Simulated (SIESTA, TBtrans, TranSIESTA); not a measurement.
# Green-function transport: In chain with one bond drawn out by 0.3 Å, first of a series, part 4 of 5

Aim: the trend of the conductance over a series that starts from In chain with one bond drawn out by 0.3 Å. The current runs along the third cell vector; the first and last atoms are layers of the leads.

SIESTA 5.4.2, TranSIESTA 5.4.2 and TBtrans 5.4.2; PBE, numerical atomic orbitals (DZP), PseudoDojo norm-conserving files converted to PSML; Green functions with half-infinite leads (the session's first sound run).

So far, conductance (G₀): step 4 (T(E) at 0 V, case stretch 0.3 Å) 2.86. Also open channels of the lead: step 4 3.00.

## Step 8: Transmission at zero bias, case stretch 0.7 Å

This step: PBE, numerical atomic orbitals (DZP), PseudoDojo norm-conserving files converted to PSML; open system by non-equilibrium Green functions (TBtrans 5.4.2).

TBT.fdf

```
TS.Voltage 0 eV
%block TBT.k
  1 0 0 0.0
  0 1 0 0.0
  0 0 1 0.0
%endblock TBT.k
%block TBT.Contour.line
  from -2.0125 eV to 2.0125 eV
  delta 0.025 eV
  method mid-rule
%endblock TBT.Contour.line
TBT.T.Bulk true
TBT.DOS.Gf true
TBT.T.Eig 3
TBT.Elecs.Eta 0.0001 eV
TBT.DOS.A true
TBT.Current.Orb true
%include DEV.fdf
```

Run with:

```sh
> OMP_NUM_THREADS=1 mpirun -n 4 tbtrans TBT.fdf > s1.tbt0.out
```

The log of the run:

```text
[set-up: chosen lines alone; mixer, timer, moment and ruler lines and repeats of a warning are left out throughout]
                           *  WELCOME TO TBtrans  *
reinit: Reading from file TBT.fdf
reinit: System Label: DEV
tbt: Number of transport k-points = 1
tbt: Electronic temperature (reference)             =  300.0000 K
tbt: No applied bias
tbt:           >> Electrodes <<
tbt: >> Left
tbt:   Chemical shift                               =    0.000000 eV
tbt:   Electronic temperature                       =  300.000000 K
[...]
tbt:   Chemical shift                               =    0.000000 eV
tbt:   Electronic temperature                       =  300.000000 K
tbt:   Electrode self-energy imaginary Eta          =  0.1000E-03 eV
ts:              >> TBtrans contour <<
 Left principal cell is perfect!
 Right principal cell is perfect!
Region (4): [A]-device
  [ 4 -- 7 ]
  [ 1 -- 3 ]
  [ 4 -- 5 ]
  [ 8 -- 10 ]
  [ 6 -- 7 ]
Region (3): [TRI] device region
tbt: [memory] sum of electrode and sparse: 720.844 kB
tbt: Estimated file size of DEV.TBT.nc: 2.743 MB
[...]
Currents (ensure entire Fermi function window):
Left -> Right, V [V] / I [A]:  0.00000     V /  0.00000     A
Left -> Right, V [V] / P [W]:  0.00000     V /  0.00000     W
```

The job ended after 1.4 s (4 MPI ranks of Arm Neoverse V1, shared host; peak memory 0.19 GiB).

The conductance is 2.30 G0, 20 % under that of the case stretch 0.3 Å. The largest eigenchannels at the Fermi level pass 0.86, 0.73 and 0.73.

## Step 9: The open system under bias, case stretch 0.7 Å, bias 0.5 V

This step: PBE, numerical atomic orbitals (DZP), PseudoDojo norm-conserving files converted to PSML; open system by non-equilibrium Green functions (TranSIESTA 5.4.2).

At this level the bias starts from its own zero-bias density: 0.5 V.

DEV.fdf

```
SystemLabel DEV
NumberOfAtoms 10
NumberOfSpecies 1
%block ChemicalSpeciesLabel
  1 49 In
%endblock ChemicalSpeciesLabel
LatticeConstant 1.0 Ang
%block LatticeVectors
  9.000000 0.000000 0.000000
  0.000000 9.000000 0.000000
  0.000000 0.000000 30.200000
%endblock LatticeVectors
AtomicCoordinatesFormat Ang
%block AtomicCoordinatesAndAtomicSpecies
  4.500000 4.500000 1.475000 1
  4.500000 4.500000 4.425000 1
  4.500000 4.500000 7.375000 1
  4.500000 4.500000 10.325000 1
  4.500000 4.500000 13.275000 1
  4.500000 4.500000 16.925000 1
  4.500000 4.500000 19.875000 1
  4.500000 4.500000 22.825000 1
  4.500000 4.500000 25.775000 1
  4.500000 4.500000 28.725000 1
%endblock AtomicCoordinatesAndAtomicSpecies
XC.Functional GGA
XC.Authors PBE
PAO.BasisSize DZP
PAO.EnergyShift 0.01 Ry
PAO.SplitNorm 0.15
Mesh.Cutoff 250 Ry
ElectronicTemperature 300 K
Spin non-polarized
MaxSCFIterations 120
SCF.MustConverge true
SCF.DM.Tolerance 0.002
SCF.H.Tolerance 0.03 eV
TS.SCF.DM.Tolerance 0.0001
TS.SCF.H.Tolerance 3.675e-04 Ry
SCF.Mixer.Method Pulay
SCF.Mixer.Weight 0.1
SCF.Mixer.History 4
WriteMullikenPop 1
%block kgrid.MonkhorstPack
  1 0 0 0.0
  0 1 0 0.0
  0 0 5 0.0
%endblock kgrid.MonkhorstPack
%block TS.Elecs
  Left
  Right
%endblock TS.Elecs
%block TS.Elec.Left
  HS ELEC.TSHS
  DM-init bulk
  chemical-potential Left
  semi-inf-direction -A3
  electrode-position 1
  bulk true
  Eta 0.0001 eV
  Out-of-core true
  tbt.Out-of-core false
%endblock TS.Elec.Left
%block TS.Elec.Right
  HS ELEC.TSHS
  DM-init bulk
  chemical-potential Right
  semi-inf-direction +A3
  electrode-position end -1
  bulk true
  Eta 0.0001 eV
  Out-of-core true
  tbt.Out-of-core false
%endblock TS.Elec.Right
%block TS.ChemPots
  Left
  Right
%endblock TS.ChemPots
%block TS.ChemPot.Left
  mu V/2
  contour.eq
    begin
      C-Left
      T-Left
    end
%endblock TS.ChemPot.Left
%block TS.Contour.C-Left
  part circle
  from -40.0 eV + V/2 to -10 kT + V/2
  points 25
  method g-legendre
%endblock TS.Contour.C-Left
%block TS.Contour.T-Left
  part tail
  from prev to inf
  points 10
  method g-fermi
%endblock TS.Contour.T-Left
%block TS.ChemPot.Right
  mu -V/2
  contour.eq
    begin
      C-Right
      T-Right
    end
%endblock TS.ChemPot.Right
%block TS.Contour.C-Right
  part circle
  from -40.0 eV - V/2 to -10 kT - V/2
  points 25
  method g-legendre
%endblock TS.Contour.C-Right
%block TS.Contour.T-Right
  part tail
  from prev to inf
  points 10
  method g-fermi
%endblock TS.Contour.T-Right
TS.Elecs.Neglect.Principal true
TS.Contours.Eq.Pole 2.5 eV
%block TS.Contours.nEq
  neq
%endblock TS.Contours.nEq
%block TS.Contour.nEq.neq
  part line
  from -|V|/2 - 5 kT to |V|/2 + 5 kT
  delta 0.02 eV
  method mid-rule
%endblock TS.Contour.nEq.neq
SaveElectrostaticPotential true
DM.UseSaveDM true
SolutionMethod transiesta
TS.Voltage 0.5 eV
TS.SCF.dQ.Converge false
TS.Contours.nEq.Eta 0.005 eV
```

Run with:

```sh
> OMP_NUM_THREADS=1 mpirun -n 4 siesta DEV.fdf > s1.scf0.5.out
```

The log of the run:

```text
[...]
initatomlists: Number of atoms, orbitals, and projectors:     10   180   180
siesta: k-grid: Number of k-points = 3
ts: Voltage                                         =    0.5000 Volts
Attempting to read DM, EDM from TSDE file... Succeeded...
InitMesh: MESH = 90 x 90 x 288 = 2332800
[...]
iscf     Eharris(eV)        E_KS(eV)     FreeEng(eV)     dDmax    Ef(eV) dHmax(eV)
[...]
ts-scf:   27   -22481.182118   -22481.179253   -22481.179253  0.000134 -3.317056  0.004378
ts-q:    51.220    38.160     0.718    38.160     0.833 -0.696E-01
[...]
ts-q:    51.220    38.160     0.718    38.160     0.833 -0.696E-01
ts-scf:   30   -22481.180363   -22481.179764   -22481.179764  0.000041 -3.317056  0.001268
[...]
SCF Convergence by DM+H criterion
max |DM_out - DM_in|         :     0.0000409882
max |H_out - H_in|      (eV) :     0.0012680751
     Q(TS) - Q(dev)          :    -0.0695917521
SCF cycle converged after 30 iterations
Total charge                  [Q]  :    129.93041
Excess charge                [dQ]  : -6.95918E-02
siesta:         Total =  -18058.609737
siesta:         Fermi =      -3.317056
dhscf: Vacuum level (max, mean) =    0.228562   -0.223542 eV
Job completed
```

Run time: 28 s. Hardware: 4 MPI ranks; peak memory 1 GiB.

The open region is not held to a fixed charge; it ends 0.070 electron under neutrality, which can shift levels. The potential overshoots the leads' levels inside the junction.

## Step 10: Transmission and current under bias, case stretch 0.7 Å, bias 0.5 V

This step: PBE, numerical atomic orbitals (DZP), PseudoDojo norm-conserving files converted to PSML; open system by non-equilibrium Green functions (TBtrans 5.4.2).

Edit TBT.fdf of step 8 so:

```diff
@@ -1,2 +1,2 @@
-TS.Voltage 0 eV
+TS.Voltage 0.5 eV
 %block TBT.k
```

Run with:

```sh
> OMP_NUM_THREADS=1 mpirun -n 4 tbtrans TBT.fdf > s1.tbt0.5.out
```

The log of the run:

```text
[set-up: chosen lines alone; mixer, timer, moment and ruler lines and repeats of a warning are left out throughout]
                           *  WELCOME TO TBtrans  *
reinit: Reading from file TBT.fdf
reinit: System Label: DEV
tbt: Number of transport k-points = 1
tbt: Electronic temperature (reference)             =  300.0000 K
tbt: Voltage                                        =    0.5000 Volts
tbt:           >> Electrodes <<
tbt: >> Left
tbt:   Chemical shift                               =    0.250000 eV
tbt:   Electronic temperature                       =  300.000000 K
[...]
tbt:   Chemical shift                               =   -0.250000 eV
tbt:   Electronic temperature                       =  300.000000 K
tbt:   Electrode self-energy imaginary Eta          =  0.1000E-03 eV
ts:              >> TBtrans contour <<
 Left principal cell is perfect!
 Right principal cell is perfect!
Region (4): [A]-device
  [ 4 -- 7 ]
  [ 1 -- 3 ]
  [ 4 -- 5 ]
  [ 8 -- 10 ]
  [ 6 -- 7 ]
Region (3): [TRI] device region
tbt: [memory] sum of electrode and sparse: 720.844 kB
tbt: Estimated file size of DEV.TBT.nc: 2.743 MB
[...]
Currents (ensure entire Fermi function window):
Left -> Right, V [V] / I [A]: 0.500000     V / 0.194409E-04 A
Left -> Right, V [V] / P [W]: 0.500000     V / -.435000E-05 W
```

It took 1.4 s on 4 MPI ranks; peak memory 0.19 GiB.

The current is 38.9 μA for both spins, so I/V is 1.00 G0. TBtrans prints one spin, half of that. It rests on the potential of the step before, which overshoots the leads' levels, so it shares that doubt. By hand: Landauer's sum over the window from -0.25 to 0.25 eV: T at five even points is 0.874, 0.868, 0.863, 1.17, 1.46, Simpson's rule gives a mean of 1.02, and I ≈ 77.48 µS × 1.02 × 0.5 V = 39.5 μA, with sharp Fermi edges.

## Step 11: Transmission at zero bias, case stretch 1.2 Å

Changed here: stretch 1.2 Å. The self-consistent run for this step, of the same form as before, is left out; it ended after 27 cycles with 0.0060 electron out of balance.

Edit TBT.fdf of step 10 so:

```diff
@@ -1,2 +1,2 @@
-TS.Voltage 0.5 eV
+TS.Voltage 0 eV
 %block TBT.k
```

Run with:

```sh
> OMP_NUM_THREADS=1 mpirun -n 4 tbtrans TBT.fdf > s2.tbt0.out
```

The log of the run:

```text
[set-up: chosen lines alone; mixer, timer, moment and ruler lines and repeats of a warning are left out throughout]
                           *  WELCOME TO TBtrans  *
reinit: Reading from file TBT.fdf
reinit: System Label: DEV
tbt: Number of transport k-points = 1
tbt: Electronic temperature (reference)             =  300.0000 K
tbt: No applied bias
tbt:           >> Electrodes <<
tbt: >> Left
tbt:   Chemical shift                               =    0.000000 eV
tbt:   Electronic temperature                       =  300.000000 K
[...]
tbt:   Chemical shift                               =    0.000000 eV
tbt:   Electronic temperature                       =  300.000000 K
tbt:   Electrode self-energy imaginary Eta          =  0.1000E-03 eV
ts:              >> TBtrans contour <<
 Left principal cell is perfect!
 Right principal cell is perfect!
Region (4): [A]-device
  [ 4 -- 7 ]
  [ 1 -- 3 ]
  [ 4 -- 5 ]
  [ 8 -- 10 ]
  [ 6 -- 7 ]
Region (3): [TRI] device region
tbt: [memory] sum of electrode and sparse: 714.648 kB
tbt: Estimated file size of DEV.TBT.nc: 2.668 MB
[...]
Currents (ensure entire Fermi function window):
Left -> Right, V [V] / I [A]:  0.00000     V /  0.00000     A
Left -> Right, V [V] / P [W]:  0.00000     V /  0.00000     W
```

Wall time 1.4 s (4 MPI ranks); peak memory 0.2 GiB.

The conductance is 1.35 G0, 0.47 times that of the case stretch 0.3 Å. The largest eigenchannels at the Fermi level pass 0.60, 0.38 and 0.38.

## Step 12: Self-consistent junction under bias, case stretch 1.2 Å, bias 0.5 V

This step: PBE, numerical atomic orbitals (DZP), PseudoDojo norm-conserving files converted to PSML; open system by non-equilibrium Green functions (TranSIESTA 5.4.2).

At this level the bias starts from its own zero-bias density: 0.5 V.

Edit DEV.fdf of step 9 so:

```diff
@@ -10,3 +10,3 @@
   0.000000 9.000000 0.000000
-  0.000000 0.000000 30.200000
+  0.000000 0.000000 30.700000
 %endblock LatticeVectors
@@ -19,7 +19,7 @@
   4.500000 4.500000 13.275000 1
-  4.500000 4.500000 16.925000 1
-  4.500000 4.500000 19.875000 1
-  4.500000 4.500000 22.825000 1
-  4.500000 4.500000 25.775000 1
-  4.500000 4.500000 28.725000 1
+  4.500000 4.500000 17.425000 1
+  4.500000 4.500000 20.375000 1
+  4.500000 4.500000 23.325000 1
+  4.500000 4.500000 26.275000 1
+  4.500000 4.500000 29.225000 1
 %endblock AtomicCoordinatesAndAtomicSpecies
```

Run with:

```sh
> OMP_NUM_THREADS=1 mpirun -n 4 siesta DEV.fdf > s2.scf0.5.out
```

The log of the run:

```text
[...]
initatomlists: Number of atoms, orbitals, and projectors:     10   180   180
siesta: k-grid: Number of k-points = 3
ts: Voltage                                         =    0.5000 Volts
Attempting to read DM, EDM from TSDE file... Succeeded...
InitMesh: MESH = 90 x 90 x 300 = 2430000
[...]
iscf     Eharris(eV)        E_KS(eV)     FreeEng(eV)     dDmax    Ef(eV) dHmax(eV)
[...]
ts-scf:   27   -22480.898710   -22480.892471   -22480.892471  0.000234 -3.308582  0.007001
ts-q:    51.210    38.160     0.722    38.160     0.835 -0.733E-01
[...]
ts-q:    51.210    38.160     0.722    38.160     0.835 -0.732E-01
ts-scf:   30   -22480.885829   -22480.888316   -22480.888316  0.000076 -3.308582  0.001074
[...]
SCF Convergence by DM+H criterion
max |DM_out - DM_in|         :     0.0000756534
max |H_out - H_in|      (eV) :     0.0010738468
     Q(TS) - Q(dev)          :    -0.0732102945
SCF cycle converged after 30 iterations
Total charge                  [Q]  :    129.92679
Excess charge                [dQ]  : -7.32103E-02
siesta:         Total =  -18058.318289
siesta:         Fermi =      -3.308582
dhscf: Vacuum level (max, mean) =    0.228566   -0.251554 eV
Job completed
```

Run time: 29 s. Hardware: 4 MPI ranks; peak memory 1.1 GiB.

The open region is not held to a fixed charge; it ends 0.073 electron under neutrality, which can shift levels. The potential overshoots the leads' levels inside the junction.

## Step 13: Transmission and current under bias, case stretch 1.2 Å, bias 0.5 V

This step: PBE, numerical atomic orbitals (DZP), PseudoDojo norm-conserving files converted to PSML; open system by non-equilibrium Green functions (TBtrans 5.4.2).

Edit TBT.fdf of step 11 so:

```diff
@@ -1,2 +1,2 @@
-TS.Voltage 0 eV
+TS.Voltage 0.5 eV
 %block TBT.k
```

Run with:

```sh
> OMP_NUM_THREADS=1 mpirun -n 4 tbtrans TBT.fdf > s2.tbt0.5.out
```

The log of the run:

```text
[set-up: chosen lines alone; mixer, timer, moment and ruler lines and repeats of a warning are left out throughout]
                           *  WELCOME TO TBtrans  *
reinit: Reading from file TBT.fdf
reinit: System Label: DEV
tbt: Number of transport k-points = 1
tbt: Electronic temperature (reference)             =  300.0000 K
tbt: Voltage                                        =    0.5000 Volts
tbt:           >> Electrodes <<
tbt: >> Left
tbt:   Chemical shift                               =    0.250000 eV
tbt:   Electronic temperature                       =  300.000000 K
[...]
tbt:   Chemical shift                               =   -0.250000 eV
tbt:   Electronic temperature                       =  300.000000 K
tbt:   Electrode self-energy imaginary Eta          =  0.1000E-03 eV
ts:              >> TBtrans contour <<
 Left principal cell is perfect!
 Right principal cell is perfect!
Region (4): [A]-device
  [ 4 -- 7 ]
  [ 1 -- 3 ]
  [ 4 -- 5 ]
  [ 8 -- 10 ]
  [ 6 -- 7 ]
Region (3): [TRI] device region
tbt: [memory] sum of electrode and sparse: 714.648 kB
tbt: Estimated file size of DEV.TBT.nc: 2.668 MB
[...]
Currents (ensure entire Fermi function window):
Left -> Right, V [V] / I [A]: 0.500000     V / 0.128074E-04 A
Left -> Right, V [V] / P [W]: 0.500000     V / -.301138E-05 W
```

Elapsed: 1.4 s, on 4 MPI ranks; peak memory 0.2 GiB.

The current is 25.6 μA for both spins, so I/V is 0.661 G0. TBtrans prints one spin, half of that. It rests on the potential of the step before, which overshoots the leads' levels, so it shares that doubt. By hand: Landauer's sum over the window from -0.25 to 0.25 eV: T at five even points is 0.613, 0.610, 0.609, 0.720, 0.836, Simpson's rule gives a mean of 0.666, and I ≈ 77.48 µS × 0.666 × 0.5 V = 25.8 μA, with sharp Fermi edges.

## Step 14: T(E) at 0 V, case stretch 1.8 Å

Changed here: stretch 1.8 Å. The self-consistent run for this step, of the same form as before, is left out; it ended after 29 cycles with 0.0056 electron out of balance.

Edit TBT.fdf of step 13 so:

```diff
@@ -1,2 +1,2 @@
-TS.Voltage 0.5 eV
+TS.Voltage 0 eV
 %block TBT.k
```

Run with:

```sh
> OMP_NUM_THREADS=1 mpirun -n 4 tbtrans TBT.fdf > s3.tbt0.out
```

The log of the run:

```text
[set-up: chosen lines alone; mixer, timer, moment and ruler lines and repeats of a warning are left out throughout]
                           *  WELCOME TO TBtrans  *
reinit: Reading from file TBT.fdf
reinit: System Label: DEV
tbt: Number of transport k-points = 1
tbt: Electronic temperature (reference)             =  300.0000 K
tbt: No applied bias
tbt:           >> Electrodes <<
tbt: >> Left
tbt:   Chemical shift                               =    0.000000 eV
tbt:   Electronic temperature                       =  300.000000 K
[...]
tbt:   Chemical shift                               =    0.000000 eV
tbt:   Electronic temperature                       =  300.000000 K
tbt:   Electrode self-energy imaginary Eta          =  0.1000E-03 eV
ts:              >> TBtrans contour <<
 Left principal cell is perfect!
 Right principal cell is perfect!
Region (4): [A]-device
  [ 4 -- 7 ]
  [ 1 -- 3 ]
  [ 4 -- 5 ]
  [ 8 -- 10 ]
  [ 6 -- 7 ]
Region (3): [TRI] device region
tbt: [memory] sum of electrode and sparse: 703.781 kB
tbt: Estimated file size of DEV.TBT.nc: 2.536 MB
[...]
Currents (ensure entire Fermi function window):
Left -> Right, V [V] / I [A]:  0.00000     V /  0.00000     A
Left -> Right, V [V] / P [W]:  0.00000     V /  0.00000     W
```

The job ended after 1.4 s (4 MPI ranks; peak memory 0.2 GiB).

The conductance is 0.518 G0, 0.18 times that of the case stretch 0.3 Å. The largest eigenchannels at the Fermi level pass 0.29, 0.11 and 0.11.

## Step 15: The open system under bias, case stretch 1.8 Å, bias 0.5 V

This step: PBE, numerical atomic orbitals (DZP), PseudoDojo norm-conserving files converted to PSML; open system by non-equilibrium Green functions (TranSIESTA 5.4.2).

At this level the bias starts from its own zero-bias density: 0.5 V.

Edit DEV.fdf of step 12 so:

```diff
@@ -10,3 +10,3 @@
   0.000000 9.000000 0.000000
-  0.000000 0.000000 30.700000
+  0.000000 0.000000 31.300000
 %endblock LatticeVectors
@@ -19,7 +19,7 @@
   4.500000 4.500000 13.275000 1
-  4.500000 4.500000 17.425000 1
-  4.500000 4.500000 20.375000 1
-  4.500000 4.500000 23.325000 1
-  4.500000 4.500000 26.275000 1
-  4.500000 4.500000 29.225000 1
+  4.500000 4.500000 18.025000 1
+  4.500000 4.500000 20.975000 1
+  4.500000 4.500000 23.925000 1
+  4.500000 4.500000 26.875000 1
+  4.500000 4.500000 29.825000 1
 %endblock AtomicCoordinatesAndAtomicSpecies
```

Run with:

```sh
> OMP_NUM_THREADS=1 mpirun -n 4 siesta DEV.fdf > s3.scf0.5.out
```

The log of the run:

```text
[...]
initatomlists: Number of atoms, orbitals, and projectors:     10   180   180
siesta: k-grid: Number of k-points = 3
ts: Voltage                                         =    0.5000 Volts
Attempting to read DM, EDM from TSDE file... Succeeded...
InitMesh: MESH = 90 x 90 x 300 = 2430000
[...]
iscf     Eharris(eV)        E_KS(eV)     FreeEng(eV)     dDmax    Ef(eV) dHmax(eV)
[...]
ts-scf:   33   -22480.642055   -22480.641765   -22480.641765  0.000202 -3.303491  0.000985
ts-q:    51.232    38.160     0.723    38.160     0.845 -0.403E-01
[...]
ts-q:    51.232    38.160     0.723    38.160     0.845 -0.404E-01
ts-scf:   36   -22480.641748   -22480.641636   -22480.641636  0.000024 -3.303491  0.000309
[...]
SCF Convergence by DM+H criterion
max |DM_out - DM_in|         :     0.0000240513
max |H_out - H_in|      (eV) :     0.0003089501
     Q(TS) - Q(dev)          :    -0.0404026411
SCF cycle converged after 36 iterations
Total charge                  [Q]  :    129.95960
Excess charge                [dQ]  : -4.04026E-02
siesta:         Total =  -18058.071609
siesta:         Fermi =      -3.303491
dhscf: Vacuum level (max, mean) =    0.228608   -0.176971 eV
Job completed
```

The job ended after 33 s (4 MPI ranks; peak memory 1 GiB).

The open region is not held to a fixed charge; it ends 0.040 electron under neutrality, which can shift levels. Over a third of the bias falls in the electrode layers or within 2 Å of them; a longer scattering region was not tried.

(Part 4 of 5 ends here.)

[Logs are printed without paths, hosts, clocks, repeated set-up lines and the standing remarks that a program may print on its own settings, such as how far it seeks lower states.]

[Hosts, paths, dates, database ids (printed as entryN), source tags and the programs' standing remarks are cut or masked in the printed files.]

[The hand estimate by Mott's formula is printed only where it lies within 25 % of the full integral.]
